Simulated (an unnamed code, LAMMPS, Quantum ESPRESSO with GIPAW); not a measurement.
# 29Si and 27Al NMR of a model of hydrous aluminosilicate glass, part 3 of 3

LAMMPS, the unnamed code and Quantum ESPRESSO with GIPAW; PBE.

So far. Step 1 (A classical quench): After the quench: 2 Li and 2 Na replaced by H on a nearby oxygen, under-bonded ones first and one H each. Step 3 (Electric field gradients): Electrostatic potential energy in the ac plane at fractional y = 0.350, with atoms of Si and Al and O within 0.2 Å of it. With pseudopotentials it is smooth inside the atoms' cores, unlike the true potential.

### Step 5. Magnetic response

Level of this step: DFT, PBE, plane-wave PAW (pslibrary 1.0.0 recipes), scalar-relativistic, GIPAW shieldings (Quantum ESPRESSO with GIPAW).

Linear response to a magnetic field of long wavelength gives the induced current, and from it the shielding tensor of every atom at once.

Input file nmr.in:

```
&inputgipaw
  job = 'nmr'
  prefix = 'x'
  tmp_dir = './tmp/'
  restart_mode = 'from_scratch'
  verbosity = 'low'
  q_gipaw = 0.01
  spline_ps = .true.
  conv_threshold = 1.0d-12
  use_nmr_macroscopic_shape = .false.
  pawproj(1) = .true.
  pawproj(2) = .true.
  pawproj(3) = .true.
  pawproj(4) = .true.
/
```

Command:

```console
$ mpirun -np 8 gipaw.x -in nmr.in > nmr.out
```

The program printed:

```text
[banner, memory and clock lines left out]
[a note of our patched build left out]

     Parallelizing q-star over 1 images

     IMPORTANT: XC functional enforced from input :
     Exchange-correlation= PBE
                           (   1   4   3   4   0   0   0)
     Any further DFT definition will be discarded
     Please, verify this is what you really want

     Check: negative core charge=   -0.000003
[...]
projs nearly linearly dependent: l=0  n1,n2= 1, 2  s=  0.99968852
[...]
alpha_pv=     40.7483 eV

     spline_ps is .false., expect some extrapolation errors

     q-space interpolation up to    60.00 Rydberg

     GIPAW job: nmr
     NMR macroscopic correction: no
[...]
Computing the magnetic susceptibility     isolve=0    ethr=  0.1000E-11
     Starting from scratch
     k-point #    1 of     4      pool #  1
[...]
End of magnetic susceptibility calculation

     f-sum rule (1st term):
          -157.9939         -0.0272         -0.0203
            -0.0278       -157.9682         -0.0264
            -0.0197         -0.0261       -158.0382

     f-sum rule (2nd term):
            -3.5581          0.0238          0.0208
             0.0243         -3.5818          0.0260
             0.0202          0.0256         -3.5129

     f-sum rule (should be  -161.5683):
          -161.5520         -0.0034          0.0005
            -0.0035       -161.5499         -0.0004
             0.0005         -0.0005       -161.5511

[... susceptibilities left out ...]
     Contributions to the NMR chemical shifts: -------------------------------

     Macroscopic shape contribution in ppm:                    0.00
             0.0000          0.0000          0.0000
             0.0000          0.0000          0.0000
             0.0000          0.0000          0.0000

     Core contribution in ppm:

     Atom  1  Si  pos: (  0.649352  0.057135  0.503289)  core sigma:         837.79
     Atom  2  Si  pos: (  0.163086  0.928656  0.697254)  core sigma:         837.79
     Atom  3  Si  pos: (  0.409658  0.426666  0.026037)  core sigma:         837.79
     Atom  4  Si  pos: (  0.052515  0.799885  0.334158)  core sigma:         837.79
     Atom  5  Si  pos: (  0.349749  0.348098  0.402189)  core sigma:         837.79
     Atom  6  Al  pos: (  0.490173  0.691612  0.616619)  core sigma:         766.76
     Atom  7  Al  pos: (  0.455970  0.732776  0.245324)  core sigma:         766.76
     Atom  8  Al  pos: (  0.146396  0.320209  0.747416)  core sigma:         766.76
     Atom  9  Al  pos: (  0.849961 -0.016551  0.160485)  core sigma:         766.76
     Atom 10  Al  pos: (  0.876238  0.565498  0.664038)  core sigma:         766.76
     Atom 11  Al  pos: (  0.772600  0.213818  0.860406)  core sigma:         766.76
     Atom 12  H   pos: (  0.461364  0.167566  0.878316)  core sigma:           0.00
     Atom 13  H   pos: ( -0.005167  0.801889  0.922141)  core sigma:           0.00
     Atom 14  H   pos: (  0.528660  0.897116 -0.013784)  core sigma:           0.00
     Atom 15  H   pos: (  0.929644  0.166432  0.419019)  core sigma:           0.00
     Atom 16  O   pos: (  0.921075  0.817260  0.186392)  core sigma:         271.07
     Atom 17  O   pos: (  0.342271  0.822237  0.731790)  core sigma:         271.07
     Atom 18  O   pos: (  0.310962  0.327573  0.191627)  core sigma:         271.07
     Atom 19  O   pos: (  0.173638  0.321685  0.516414)  core sigma:         271.07
     Atom 20  O   pos: (  0.903701  0.140026  0.012696)  core sigma:         271.07
[...]
Atom 36  O   pos: (  0.430724  0.547355  0.439753)  core sigma:         271.07

     Bare contribution in ppm:

     Atom  1  Si  pos: (  0.649352  0.057135  0.503289)  bare sigma:         -26.66
[...]
Atom  2  Si  pos: (  0.163086  0.928656  0.697254)  bare sigma:         -27.24
[...]
Atom 12  H   pos: (  0.461364  0.167566  0.878316)  Total sigma:          15.34
[...]
H      12    anisotropy:     21.91    eta:    0.4156
[...]
Atom 13  H   pos: ( -0.005167  0.801889  0.922141)  Total sigma:          16.22
[...]
H      13    anisotropy:     22.98    eta:    0.0367
[...]
Atom 14  H   pos: (  0.528660  0.897116 -0.013784)  Total sigma:          19.84
[...]
H      14    anisotropy:     18.72    eta:    0.2412
[...]
Atom 15  H   pos: (  0.929644  0.166432  0.419019)  Total sigma:          15.43
[...]
H      15    anisotropy:     23.64    eta:    0.1368
[...]
Atom 16  O   pos: (  0.921075  0.817260  0.186392)  Total sigma:         221.28
[...]
O      16    anisotropy:     70.26    eta:    0.4268
[...]
Atom 17  O   pos: (  0.342271  0.822237  0.731790)  Total sigma:         198.95
[...]
O      17    anisotropy:     44.26    eta:    0.2680
[...]
Atom 18  O   pos: (  0.310962  0.327573  0.191627)  Total sigma:         196.09
[...]
O      18    anisotropy:     54.38    eta:    0.2897
[...]
Atom 19  O   pos: (  0.173638  0.321685  0.516414)  Total sigma:         194.51
[...]
O      19    anisotropy:     57.07    eta:    0.0907
[...]
Atom 20  O   pos: (  0.903701  0.140026  0.012696)  Total sigma:         225.16
[...]
O      20    anisotropy:     65.77    eta:    0.6546
[...]
Atom 21  O   pos: (  0.497966  0.197185  0.456106)  Total sigma:         201.42
[...]
O      21    anisotropy:     89.56    eta:    0.0207
[...]
Atom 22  O   pos: (  0.825105  0.104114  0.371869)  Total sigma:         227.75
[...]
O      22    anisotropy:     51.52    eta:    0.2313
[...]
Atom 23  O   pos: (  0.542026  0.857284  0.438514)  Total sigma:         193.55
[...]
O      23    anisotropy:     47.74    eta:    0.9968
[...]
Atom 24  O   pos: (  0.002223  0.800250  0.792250)  Total sigma:         225.00
[...]
O      24    anisotropy:     38.02    eta:    0.3601
[...]
Atom 25  O   pos: (  0.231251  0.109850  0.807667)  Total sigma:         196.75
[...]
O      25    anisotropy:     42.85    eta:    0.4123
[...]
Atom 26  O   pos: (  0.281594  0.460309  0.869052)  Total sigma:         204.46
[...]
O      26    anisotropy:     47.09    eta:    0.4774
[...]
Atom 27  O   pos: (  0.545124  0.250663  0.936382)  Total sigma:         209.17
[...]
O      27    anisotropy:     59.52    eta:    0.3485
[...]
Atom 28  O   pos: (  0.538876  0.574314  0.098324)  Total sigma:         198.66
[...]
O      28    anisotropy:     48.85    eta:    0.1227
[...]
Atom 29  O   pos: (  0.714291  0.060226  0.700925)  Total sigma:         200.88
[...]
O      29    anisotropy:     53.81    eta:    0.1844
[...]
Atom 30  O   pos: (  0.559644  0.916746  0.109323)  Total sigma:         234.73
[...]
O      30    anisotropy:    -36.96    eta:    0.6075
[...]
Atom 31  O   pos: (  0.664301  0.604006  0.722900)  Total sigma:         232.62
[...]
O      31    anisotropy:     56.96    eta:    0.4942
[...]
Atom 32  O   pos: (  0.926874  0.355435  0.755817)  Total sigma:         222.34
[...]
O      32    anisotropy:    -50.28    eta:    0.5379
[...]
Atom 33  O   pos: (  0.229597  0.752066  0.228870)  Total sigma:         212.66
[...]
O      33    anisotropy:     74.21    eta:    0.3054
[...]
Atom 34  O   pos: (  0.102121  0.945886  0.492656)  Total sigma:         178.87
[...]
O      34    anisotropy:     56.03    eta:    0.5407
[...]
Atom 35  O   pos: ( -0.046512  0.646579  0.446881)  Total sigma:         206.33
[...]
O      35    anisotropy:     56.23    eta:    0.2406
[...]
Atom 36  O   pos: (  0.430724  0.547355  0.439753)  Total sigma:         184.97
[...]
O      36    anisotropy:     52.78    eta:    0.4037
[...]
```

This build of gipaw.x prints that it isn't audited and that its numbers are no references by themselves.

The f-sum rule, a check on cutoff and mesh, is missed by at most 0.018 electrons on its diagonal, or 5.1e-4 an atom.

### Step 6. Sites, surroundings and shifts

To read the numbers as a spectroscopist would, each atom is sorted by its first and second neighbours.

To turn shieldings into shifts, lines fitted to measured solids are used. 29Si: δ = (307.4 − σ) / 1.249, zero at TMS, fitted to 10 measured sites in Al2Si2O5(OH)4, Al2SiO5, BaSiO3, Li2Si2O5, LiAlSi2O6, Mg3Si4O10(OH)2, SiO2, SrLi2SiO4 and Zn4Si2O7(OH)2·H2O, with a scatter of 1.5 ppm (standard error over the points kept); 27Al: δ = (560.1 − σ) / 0.902, zero at aqueous Al3+, fitted to 7 measured sites in Al2O3, Al2PO4(OH)3, Al2SiO5, AlOOH, AlPO4 and Na2Al2B2O7, with a scatter of 4.1 ppm (standard error over the points kept); 17O: δ = (262.5 − σ) / 1.175, zero at liquid water, fitted to 6 measured sites in Al2O3, Li2SO4·H2O, MgO and SiO2, with a scatter of 5.3 ppm (standard error over the points kept). Those crystals were relaxed in atoms and cell by the unnamed code on the PAW set used for this model (soft_2). The σ that goes into the lines is σ_iso plus the shape term of a spherical sample, 7.5 ppm here. No line is used for 1H: its fit to 5 measured sites scatters by 1.0 ppm, over our bar. The silicon line rests on four-coordinate oxides alone. Of the shifts, some of 27Al (fitted from 12.6 to 70.3 ppm) lie beyond the fitted range, where the error can exceed the scatter.

The shieldings hold no macroscopic shape term. Neighbours count within bond cut-offs, each next neighbour once, also across a shared edge; Qn counts bridges to any network cation, and angles are those at anions between two network cations; modifiers count anions within a fixed reach (Li 2.6, Na and Ca 3.0, Sr 3.2, Ba 3.4, K 3.45 Å to O), and bonds to H stay out of an anion's mean; (×n) marks like atoms. Qn is a tetrahedron with n bridging anions; a number in brackets is a coordination number. C_Q is for 27Al, 2H and 17O.

```csv
atom,surroundings,further,mean bond (Å),bridge angle (°),σ_iso (ppm),span (ppm),δ_iso (ppm),C_Q (MHz),η_Q
Si1,Q4,"next 4 Al, 1 Si (an anion bridges three)",1.638,145,422.0,90.0,-97.9,-,-
Si2,Q4,"next 3 Al, 1 Si",1.642,132,410.2,99.0,-88.4,-,-
Si3,Q4,"next 3 Al, 1 Si",1.644,129,405.1,123.0,-84.3,-,-
Si4,Q4,"next 3 Al, 1 Si",1.638,139,414.4,83.0,-91.8,-,-
Si5,Q4,"next 3 Al, 2 Si (an anion bridges three)",1.641,145,421.0,75.2,-97.0,-,-
Al6,Al[4],"next 2 Al, 3 Si (an anion bridges three) (a shared edge)",1.777,136,493.6,126.1,65.4,17.26,0.86
Al7,Al[5],"next 2 Al, 4 Si (an anion bridges three) (a shared edge)",1.864,129,515.8,105.0,40.7,10.23,0.86
Al8,Al[4],"next 2 Al, 3 Si (an anion bridges three)",1.780,130,492.5,23.7,66.6,10.36,0.17
Al9,Al[4],"next 2 Al, 2 Si",1.771,128,484.3,115.0,75.7,-16.84,0.63
Al10,Al[4],"next 3 Al, 2 Si (an anion bridges three)",1.774,130,487.1,100.4,72.5,-13.43,0.93
Al11,Al[4],"next 3 Al, 2 Si (an anion bridges three)",1.765,136,486.9,71.3,72.9,11.32,0.96
H12,H on an Al-O-Si bridge,next anion at 1.88 Å,1.000,-,15.34,24.9,-,0.209,0.13
H13,H on an Al-O-Si bridge,next anion at 2.13 Å,0.989,-,16.22,23.3,-,0.234,0.11
H14,H on an Al-O-Al bridge,next anion at 2.46 Å,0.977,-,19.84,20.2,-,0.273,0.08
H15,H on an Al-O-Si bridge,next anion at 2.10 Å,0.992,-,15.43,24.7,-,0.226,0.12
O16,bridging Al-O-Si,-,1.672,142,221.3,80.3,28.7,-4.23,0.53
O17,bridging Al-O-Si,-,1.672,139,199.0,48.2,47.7,-4.25,0.55
O18,bridging Si-O-Si,-,1.642,128,196.1,59.6,50.1,-5.46,0.33
O19,bridging Al-O-Si,-,1.689,129,194.5,58.8,51.4,-4.04,0.98
O20,bridging Al-O-Al,-,1.691,127,225.2,80.1,25.3,-1.91,0.65
O21,bridging Si-O-Si,-,1.634,177,201.4,90.2,45.6,-6.66,0.03
O22,bridging Al-OH-Si,-,1.783,119,227.8,55.5,23.1,7.60,0.94
O23,O on 3 (AlAlSi),-,1.804,-,193.6,63.6,52.2,-4.24,0.74
O24,bridging Al-OH-Si,-,1.802,122,225.0,42.6,25.5,7.63,0.86
O25,bridging Al-O-Si,-,1.697,133,196.7,48.7,49.5,-3.81,0.73
O26,bridging Al-O-Si,-,1.677,128,204.5,54.6,43.0,-4.11,0.40
O27,bridging Al-OH-Si,-,1.788,141,209.2,66.4,39.0,7.35,0.63
O28,bridging Al-O-Si,-,1.675,119,198.7,50.8,47.9,-3.64,0.85
O29,bridging Al-O-Si,-,1.661,139,200.9,57.1,46.0,-3.85,0.35
O30,bridging Al-OH-Al,-,1.867,122,234.7,44.4,17.2,-7.38,0.77
O31,bridging Al-O-Al,-,1.693,133,232.6,66.3,19.0,-2.36,0.63
O32,O on 3 (AlAlAl),-,1.795,-,222.3,59.3,27.8,3.61,0.19
O33,bridging Al-O-Si,-,1.670,145,212.7,81.8,36.0,-4.61,0.27
O34,bridging Si-O-Si,-,1.655,134,178.9,66.1,64.7,-5.54,0.25
O35,bridging Al-O-Si,-,1.683,134,206.3,60.7,41.4,-4.44,0.10
O36,O on 3 (AlAlSi),-,1.835,-,185.0,59.9,59.5,-4.36,0.94
```

Gathered by surroundings (P_Q = |C_Q| (1 + η²/3)^½):

```csv
nucleus,surroundings,atoms,scale,mean (ppm),range (ppm),mean P_Q (MHz)
29Si,Q4,5,δ_iso,-91.9,-97.9 to -84.3,-
27Al,Al[4],5,δ_iso,70.6,65.4 to 75.7,15.16
27Al,Al[5],1,δ_iso,40.7,-,11.42
1H,H on an Al-O-Si bridge,3,σ_iso,15.66,15.34 to 16.22,-
1H,H on an Al-O-Al bridge,1,σ_iso,19.84,-,-
17O,O on 3 (AlAlSi),2,δ_iso,55.9,52.2 to 59.5,4.79
17O,bridging Si-O-Si,3,δ_iso,53.5,45.6 to 64.7,5.94
17O,bridging Al-O-Si,9,δ_iso,43.5,28.7 to 51.4,4.33
17O,bridging Al-OH-Si,3,δ_iso,29.2,23.1 to 39.0,8.33
17O,O on 3 (AlAlAl),1,δ_iso,27.8,-,3.63
17O,bridging Al-O-Al,2,δ_iso,22.2,19.0 to 25.3,2.28
17O,bridging Al-OH-Al,1,δ_iso,17.2,-,8.08
```

Simulated spectrum: 29Si MAS at 20 kHz, 9.4 T (79.6 MHz), lines broadened by 4 ppm; rigid lattice, with dipolar and J couplings left out.

δ (ppm), intensity and a bar:
```
    -67.8       0.00 
    -69.1       0.00 
    -70.4       0.00 
    -71.8       0.01 
    -73.1       0.01 
    -74.4       0.01 
    -75.8       0.01 
    -77.1       0.01 
    -78.4       0.02 #
    -79.8       0.04 #
    -81.1       0.11 ###
    -82.5       0.30 #########
    -83.8       0.52 ################
    -84.6       0.57 #################
    -85.1       0.56 #################
    -86.5       0.52 ################
    -87.8       0.61 ##################
    -88.8       0.65 ####################
    -89.1       0.65 ###################
    -90.5       0.64 ###################
    -91.8       0.62 ###################
    -93.1       0.47 ##############
    -94.5       0.42 #############
    -95.8       0.69 #####################
    -97.1       0.99 ##############################
    -97.4       1.00 ##############################
    -98.5       0.83 #########################
    -99.8       0.41 ############
   -101.2       0.14 ####
   -102.5       0.05 #
   -103.8       0.03 #
   -105.2       0.02 #
   -106.5       0.01 
   -107.8       0.01 
   -109.2       0.01 
   -110.5       0.01 
   -111.8       0.01 
   -113.2       0.00 
   -114.4       0.00
```

Well-separated maxima, weaker and overlapping ones left out (ppm: height): -84.6: 0.57, -88.8: 0.65, -97.4: 1.00.

Simulated spectrum: 17O fast MAS, 14.1 T (81.4 MHz), central transition to second order, lines broadened by 8 ppm; rigid lattice, with dipolar and J couplings and satellite transitions left out.

δ (ppm), intensity and a bar:
```
     99.0       0.00 
     91.4       0.00 
     83.8       0.00 
     76.2       0.00 
     68.6       0.01 
     61.0       0.03 #
     53.4       0.13 ####
     45.8       0.34 ##########
     38.2       0.69 #####################
     30.6       0.97 #############################
     23.0       1.00 ##############################
     22.4       1.00 ##############################
     15.4       0.83 #########################
      7.8       0.48 ##############
      0.3       0.22 ######
     -7.3       0.15 ####
    -14.9       0.13 ####
    -22.5       0.10 ###
    -30.1       0.10 ###
    -37.7       0.11 ###
    -45.3       0.11 ###
    -52.9       0.11 ###
    -60.5       0.06 ##
    -68.1       0.04 #
    -75.7       0.03 #
    -83.3       0.03 #
    -90.9       0.03 #
    -98.5       0.02 #
   -106.1       0.02 #
   -113.7       0.01 
   -121.2       0.01 
   -128.8       0.00 
   -136.4       0.00 
   -144.0       0.00 
   -151.6       0.00 
   -159.2       0.00 
   -166.2       0.00
```

Well-separated maxima, weaker and overlapping ones left out (ppm: height): 22.4: 1.00.

### Step 7. Outcome

| Property | Result |
| --- | --- |
| non-bridging anions (with OH) per network cation | 0.00 |
| 29Si in Q4 | 5 atoms, mean δ_iso -91.9 ppm |
| 27Al, Al with 4 neighbours | 5 atoms, mean δ_iso 70.6 ppm, mean P_Q 15.16 MHz |
| 27Al, Al with 5 neighbours | 1 atom, mean δ_iso 40.7 ppm, mean P_Q 11.42 MHz |
| 1H, H on an Al-O-Si bridge | 3 atoms, mean σ_iso 15.66 ppm |
| 1H, H on an Al-O-Al bridge | 1 atom, mean σ_iso 19.84 ppm |
| 17O, O on 3 (AlAlSi) | 2 atoms, mean δ_iso 55.9 ppm, mean P_Q 4.79 MHz |
| 17O, bridging Si-O-Si | 3 atoms, mean δ_iso 53.5 ppm, mean P_Q 5.94 MHz |
| 17O, bridging Al-O-Si | 9 atoms, mean δ_iso 43.5 ppm, mean P_Q 4.33 MHz |
| 17O, bridging Al-OH-Si | 3 atoms, mean δ_iso 29.2 ppm, mean P_Q 8.33 MHz |
| 17O, O on 3 (AlAlAl) | 1 atom, mean δ_iso 27.8 ppm, mean P_Q 3.63 MHz |
| 17O, bridging Al-O-Al | 2 atoms, mean δ_iso 22.2 ppm, mean P_Q 2.28 MHz |
| 17O, bridging Al-OH-Al | 1 atom, mean δ_iso 17.2 ppm, mean P_Q 8.08 MHz |

**Reading.** The 36 atoms fall into 12 classes of surroundings; 29Si covers δ_iso -97.9 to -84.3 ppm over Q4. Higher coordination shields Al: the mean shift drops by 30 ppm for each further neighbour, judged on single atoms in some classes. The shorter a proton's hydrogen bond, the less it is shielded (correlation +0.93 over 4 atoms). Al-O-Si bridges have a mean P_Q of 4.3 MHz and Si-O-Si bridges 5.9 MHz, the drop that parts them in ¹⁷O MQMAS. Over the 5 sites of class Q4, δ_iso falls with the mean bridging angle, by 0.78 ppm for each degree (correlation -0.99; few points, so a rough guide). Over the 5 sites of class Al[4], δ_iso falls with the mean bond length, by 5.6 ppm for each 0.01 Å (correlation -0.75; few points, so a rough guide). The cell shrank by 0.9 % in volume. The shares of structural units belong to this one small cell, cooled at 50 K/ps, and are not those of a real glass; strain and the lack of motion tend to raise C_Q of tetrahedral and modifier sites. The protons were placed by hand on the quenched network, so some sit on bridging oxygens, where a real glass might have hydrolysed the bridge. In tests on four oxide crystals this set-up gave field gradients 2 to 6 % above those of a second PAW code at oxygen, and 10 % below at Al in corundum. Shieldings of H without the shape term lie 7.5 ppm below those of a spherical sample. Hydrogen's values are less sure: it is a fixed classical nucleus here, and the bulk susceptibility matters on its narrow scale. The k mesh (2×2×2, shifted) is coarse and was not converged for this cell.

[Banner, clock, file and message-heading lines were taken out of the pw.x and gipaw.x logs.]

[Logs are printed without paths, hosts, clocks, repeated set-up lines and the standing remarks that a program may print on its own settings, such as how far it seeks lower states.]

[Hosts, paths, dates, database ids (printed as entryN), source tags and the programs' standing remarks are cut or masked in the printed files.]

[Where a shifted k mesh is named, it is that of the shielding runs; field gradients and relaxations by the unnamed code can have run on the unshifted mesh.]

[This study's Quantum ESPRESSO runs used a patched development version (8.0dev).]
